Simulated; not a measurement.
# Lattice dynamics of CaSe(001) slab, 2 layers, part 2 of 2

The cell of CaSe(001) slab, 2 layers is at rest. What are its phonons? After the zone centre comes a 4×4×1 q mesh on a 8×8×1 k mesh.

DFT PBEsol, scalar-relativistic, plane waves, PAW; PAW set soft_1.

So far. Step 2 (Zone-centre response): Before it was imposed, the acoustic sum rule was missed by 9.9e-5 eV/Å² and the charge sum rule by 0.0030 e. Small misses are needed for a sound result but don't prove that mesh and cutoff are converged. The lowest optical mode is real, 71.3 cm⁻¹.

## (3) Response at finite wavevector

Stability and thermal properties need the whole zone. Linear response on a 4×4×1 q mesh gives force constants as far as a supercell of that size would, and the tensors from the zone-centre run are typed in so that the long-range dipole term is interpolated apart.

Input file input.yaml:

```yaml
crystal:
  lattice:
    - [2.8746987859, 2.8746987859, 0.0]
    - [-2.8746987859, 2.8746987859, 0.0]
    - [0.0, 0.0, 29.72001088]
  atoms:
    - { symbol: Ca, position: [0.0, 0.0, 0.222833663] }
    - { symbol: Ca, position: [0.5, 0.5, 0.3141782535] }
    - { symbol: Se, position: [0.5, 0.5, 0.2162261319] }
    - { symbol: Se, position: [0.0, 0.0, 0.3207857846] }
  periodic: [true, true, false]
kpoints:
  mp_grid: { grid: [8, 8, 1] }
hamiltonian:
  xc: pbesol
  pseudopotentials: { kind: paw, paw: { folder: soft_1 }, xc_functional: pbe }
scf:
  occupations: { method: fixed }
output:
  eigenvalues: true
phonons:
  method: dfpt
  qmesh: [4, 4, 1]
  temperatures: { t_max: 1000, t_step: 50 }
  qpath:
    path: [[0.0, 0.0, 0.0], [0.0, 0.5, 0.0], [0.5, 0.5, 0.0], [0.0, 0.0, 0.0]]
    npoints: 10
  isolated: true
  non_analytic_term:
    high_frequency_dielectric_tensor: [[2.041, 0.0, 0.0], [0.0, 2.041, 0.0], [0.0, 0.0, 1.1814]]
    born_effective_charges:
      - { species: Ca, tensor: [[2.5253, 0.0, 0.0], [0.0, 2.5253, 0.0], [0.0, 0.0, 0.3804]] }
      - { species: Ca, tensor: [[2.5253, 0.0, 0.0], [0.0, 2.5253, 0.0], [0.0, 0.0, 0.3804]] }
      - { species: Se, tensor: [[-2.5253, 0.0, 0.0], [0.0, -2.5253, 0.0], [0.0, 0.0, -0.3804]] }
      - { species: Se, tensor: [[-2.5253, 0.0, 0.0], [0.0, -2.5253, 0.0], [0.0, 0.0, -0.3804]] }
    source: "zone-centre run at this cell"
```

The run is started by

```
> dft run input.yaml --threads 4 --pin off --max-ram 16384MiB --backend cpu --events-out ev --progress --plain --runs-dir out
```

Numbers of over 12 decimals in the logs are rounded to 6 here.

Log:

```text
Warning: phonons: the dynamical matrix that this run interpolates holds no multipole term above the dipole-dipole one, and a site of this crystal is no centre of inversion, so its interpolated transverse optical and acoustic branches and sound speeds can stay off near Gamma, and the density of states and the thermodynamics with them. What a run solves at a wave vector of phonons.qpoints, Gamma apart, where the deck admits one, is free of this, and under fd what a larger phonons.supercell samples
[...]
Crystal: 4 atoms, lattice volume = 491.206 Å³
Basis set: ecut = 420 eV, 9635 PW (Γ), exchange–correlation on 60×60×400 points (8 copies of the dense FFT grid, shifted against one another)
Bands: 32, of which v1, the nominal top of the filled ones, is band 26 counted from 1 (25 counted from 0)
Symmetry: 16 space group operations
k-points: 15 of 64 (irreducible under 8 space group operations)
[...]
SCF iter   1: F=—  HF=-14444.155307 eV  |F-HF|=—  |Δ(HF+E_count)|=         —  Δρ=1.37e-2  dr2=3.05e0  ethr=3.10e-3  ⟨swp⟩=10.3  Hψ=2694  notcnv=0  defer=62
[...]
SCF iter  12: F=-14443.233636 eV  HF=-14443.233636 eV  |F-HF|=1.82e-11  |Δ(HF+E_count)|=  1.09e-11  Δρ=1.38e-8  dr2=2.75e-12  ethr=1.00e-12  ⟨swp⟩=36.0  Hψ=5201  notcnv=0
SCF 1 converged in 12 iterations: F = -14443.233636 eV  dr2 = 2.75e-12
[...]
NSCF: frozen V_eff on 15 k-points
[...]
DFPT response loops at q = (0, 0, 0) (fractional): preconditioner auto → none (the input reference at scf.mixing.eps_inf says where Resta's filter doesn't serve); β = 0.50; Broyden in place of MSR1
[...]
SCF converged after 12 iterations
Free energy (F): -14443.233636 eV
[...]
Internal energy: -14443.233636 eV  (E = F + TS)
E sigma→0 (E₀):  -14443.233636 eV
Fermi energy:    -4.905885 eV
[...]
--- Band table (eV; the first three rows and the last of 15) ---
  k-point 0: bands = [... 22 lower, -5.2395, -5.2395, -4.9059, -4.9059, -2.6713, -1.8123 (-1.8123°), -1.6733 (-1.6732°), -0.6837, ... 2 higher]
  k-point 1: bands = [... 22 lower, -5.5367, -5.4209, -5.3558, -5.0710, -2.2448, -1.6285 (-1.6285°), -1.2908 (-1.2908°), -0.8113 (-0.8115°), ... 2 higher]
  k-point 2: bands = [... 22 lower, -6.0874, -5.6529, -5.6025, -5.4155, -1.5103, -1.2292 (-1.2292°), -0.8258 (-0.8258°), -0.6603 (-0.6603°), ... 2 higher]
  k-point 14: bands = [... 22 lower, -6.2630, -6.2630, -5.5713, -5.5713, -2.1834, -2.1834, 0.4169, 0.4169, ... 2 higher]
  ° read free of the cell's end (the report's vacuum.weakly_bound_levels)
--- Phonons (Γ-DFPT): 8 representative perturbations + reference (Σ response iterations 42) ---
  ASR residual: 2.763e-5 → 0.000e0 eV/Å²; symmetrization residual: 1.614e-5 eV/Å²
[...]
ASR residual per site (eV/Å²): 1.72e-5 2.76e-5 1.51e-5 2.58e-5
[...]
--- Phonons (arbitrary-q DFPT): 6 irreducible q on the 4×4×1 mesh ---
  q = [0.0000, 0.0000, 0.0000] (star 1, of the zone-centre solve; hermiticity 7.51e-6, symmetrization 5.33e-12, taken by the last average 1.22e-6): -0.00 0.00 0.00 71.31 71.31 110.49 169.23 201.26 201.26 205.16 205.16 209.15
  q = [0.0000, 0.2500, 0.0000] (star 4, 8 solved perturbations in 416 linear systems a pass and spin channel, the states on 64 of 64 k-point pairs; hermiticity 2.26e-6, symmetrization 4.74e-9, taken by the last average 1.05e-6): 34.78 75.75 95.77 99.80 108.09 125.85 163.97 166.14 190.71 191.56 244.35 267.78
[...]
q = [0.2500, 0.2500, 0.0000] (star 4, 12 solved perturbations on 36 of 64 k-point pairs; hermiticity 1.68e-6, symmetrization 3.02e-9, taken by the last average 7.78e-7): 45.04 71.20 91.82 103.55 145.23 146.53 155.88 158.86 207.01 212.11 218.87 228.39
[...]
sum rule: each row above includes the acoustic sum rule's correction from the zone centre's row sums; it moved no ω² by more than (0.43 cm⁻¹)²
  mesh force constants: q→R imaginary residual 1.59e-18; ASR residual 2.763e-5 → 0.000e0 eV/Å²; symmetrization residual 3.553e-15 eV/Å²
  interpolated dispersion: 31 rows × 12 modes
  density of states and harmonic sums: on the 16×16×1 q-mesh, interpolated from the force constants of a 4×4×1 supercell (with the dipole–dipole term of supplied tensors)
  largest difference from the sums on the solved wave vectors: F 5.57e-2 eV, S 7.09e-5 and C_V 1.51e-5 eV/K
  zero-point energy: 0.110469 eV/cell   skipped modes (ω ≤ 0): 3   left out of the sums: 9.77e-4 of the cell's modes: C_V's classical limit lies that fraction below 3 k_B per atom; for a crystal, a wire or a layer, F and S can be off by more, and a phonons.interpolated_qmesh denser along its periods is the remedy for the sampling
```

Run time: 14 min. Hardware: 4 threads of Arm Neoverse V2, shared host; peak memory 2.8 GiB.

Numbers from this step:

| Quantity | Value |
| --- | --- |
| sum-rule residual before enforcement | 2.76e-5 eV/Å² |
| lowest frequency on the path | 0 cm⁻¹ |
| highest frequency on the path or at a solved wavevector | 268.7 cm⁻¹ |
| mean frequency | 148.3 cm⁻¹ |
| lowest mode on the q mesh (acoustic modes at Γ apart) | 34.78 cm⁻¹ |
| zero-point energy per atom | 27.62 meV |
| heat capacity at 300 K | 23.74 J/(mol atoms K) |
| vibrational entropy at 300 K | 36.74 J/(mol atoms K) |

Frequencies (cm⁻¹) solved at each irreducible wavevector; negative means imaginary. Frequencies by wavevector, by row:

```csv
q in reciprocal lattice units,star,mode 1,mode 2,mode 3,mode 4,mode 10,mode 11,mode 12
0 0 0,1,0,0,0,71.3,205.2,205.2,209.2
0 0.25 0,4,34.8,75.8,95.8,99.8,191.6,244.3,267.8
0 -0.5 0,2,74.2,74.2,127.9,127.9,168.8,256.2,256.2
0.25 0.25 0,4,45,71.2,91.8,103.5,212.1,218.9,228.4
0.25 -0.5 0,4,69.4,69.4,115.8,115.8,199.6,226.7,226.7
-0.5 -0.5 0,1,65.5,65.5,94,94,211,217,217
```

Interpolated from a 4×4×1 q mesh, with the LO-TO term (at Γ the limit along the path; where Γ stands inside the path, tables give the limit on arrival). Phonon branches along the path, in cm⁻¹:

```csv
point,branch 1,branch 2,branch 3,branch 4,branch 9,branch 10,branch 11,branch 12
Γ,0,0,0,71,201,205,205,209
halfway,35,76,96,100,191,192,244,268
X,74,74,128,128,169,169,256,256
halfway,69,69,116,116,200,200,227,227
M,66,66,94,94,211,211,217,217
halfway,45,71,92,104,207,212,219,228
Γ,0,0,0,71,201,205,205,209
```

Tetrahedra on a 16×16×1 mesh, mean over bins of 5 cm-1. Interpolated from a 4×4×1 q mesh. The phonon density of states by wavenumber; read off at these points:

```csv
wavenumber (cm⁻¹),phonon density of states (1/cm⁻¹/cell)
2,0.0023
12,0.00601
22,0.00981
28,0.0114
38,0.0165
48,0.0227
58,0.0336
68,0.0538
78,0.0560
82,0.0496
92,0.0658
102,0.0399
108,0.0672
112,0.051
122,0.0699
132,0.0339
138,0.0410
148,0.0597
158,0.174
168,0.0389
178,0.0282
188,0.0399
192,0.0482
202,0.0905
212,0.0345
222,0.0345
232,0.0412
242,0.0351
248,0.0354
258,0.0312
268,0.0116
```

The partial phonon density of states has structure finer than the step of the table below, so its rows give means over 10 cm⁻¹, whole bins alone (the curve runs from -10 to 293 cm⁻¹). Peaks (cm⁻¹: height): Ca 159.8: 0.132, 205.6: 0.0590; Se 58.7: 0.0414, 68.2: 0.0424, 95.0: 0.0568, 112.1: 0.0522, 123.6: 0.0579, 146.5: 0.0493, 159.8: 0.0619.

Phonopy on the run's constants, 15x15x1 mesh, Gaussian sigma 2.2 cm-1. Interpolated from a 4×4×1 q mesh. Table of partial phonon density of states by wavenumber; means over each step; values in 1/cm⁻¹/cell:

```csv
wavenumber (cm⁻¹),Ca,Se
0,9.9e-4,0.00195
10,0.00137,0.00275
20,0.00285,0.00585
30,0.00363,0.00792
40,0.00583,0.0136
50,0.00570,0.0158
60,0.0105,0.0324
70,0.0111,0.0380
80,0.0113,0.0395
90,0.0127,0.0464
100,0.0126,0.0447
110,0.0125,0.0459
120,0.0121,0.0448
130,0.00986,0.0399
140,0.0114,0.0353
150,0.0281,0.0450
160,0.102,0.0486
170,0.0277,0.00765
180,0.0243,0.00805
190,0.0339,0.0123
200,0.0486,0.0189
210,0.0534,0.0181
220,0.0402,0.00743
230,0.0327,0.00624
240,0.0341,0.00517
250,0.0271,0.00342
260,0.0128,0.00201
270,0.0102,0.00225
280,9.5e-4,2.2e-4
```

Harmonic thermodynamic functions per atom, from the density of states. Interpolated from a 4×4×1 q mesh. Thermodynamic functions, by row:

```csv
T (K),F_vib (meV/atom),S (J/mol-atom/K),C_V (J/mol-atom/K)
0,27.62,0,0
100,22.15,13.41,17.04
200,0.51,27.35,22.4
300,-32.98,36.74,23.74
400,-74.8,43.65,24.24
500,-123,49.09,24.48
600,-176.2,53.56,24.61
700,-233.8,57.36,24.7
800,-294.9,60.66,24.75
900,-359.4,63.58,24.78
1000,-426.6,66.19,24.81
```

Symmetry leaves 6 wavevectors to solve. The lowest mode among them, the acoustic zeros apart, lies at q = (0, 0.25, 0) and is real, 34.8 cm⁻¹.

## (4) What came out

```
space group (within 0.01 Å)                             : P4/nmm
area per atom                                           : 4.13 Å²
gap on the k-mesh                                       : 2.23 eV
highest optical mode at the zone centre (no LO-TO term) : 209 cm⁻¹
lowest optical zone-centre mode                         : 71.3 cm⁻¹
largest Born charge (third of the trace)                : 1.81 e
lowest mode on the q mesh (acoustic modes at Γ apart)   : 34.8 cm⁻¹
highest frequency on the path or at a solved wavevector : 269 cm⁻¹
zero-point energy per atom                              : 27.6 meV
heat capacity at 300 K                                  : 23.7 J/(mol atoms K)
vibrational entropy at 300 K                            : 36.7 J/(mol atoms K)
imaginary modes on the 4×4×1 q mesh                     : none
```

The structure is a minimum as far as tested: no mode is imaginary at the 6 irreducible wavevectors of the 4×4×1 mesh, and the softest away from the acoustic zeros lies at 35 cm⁻¹. Without the field, the optical modes at Γ span 71 to 209 cm⁻¹. The highest mode in this list at Γ, 209.2 cm⁻¹, has its largest share on Ca (66 % of the kinetic energy). The strongest infrared line is at 201 cm⁻¹. In a sheet or slab the interpolated bending branch near Γ is rough, since the rotational sum rule isn't imposed. Dielectric tensors refer to the cell with its vacuum. The PAW files were made for PBE and serve the other functionals too. The starting cell was built on a prototype and not taken from a measurement. These are harmonic frequencies at zero temperature: anharmonic shifts, linewidths and thermal expansion are left out.

[Logs are printed without paths, hosts, clocks, repeated set-up lines and the standing remarks that a program may print on its own settings, such as how far it seeks lower states.]

[Hosts, paths, dates, database ids (printed as entryN), source tags and the programs' standing remarks are cut or masked in the printed files.]
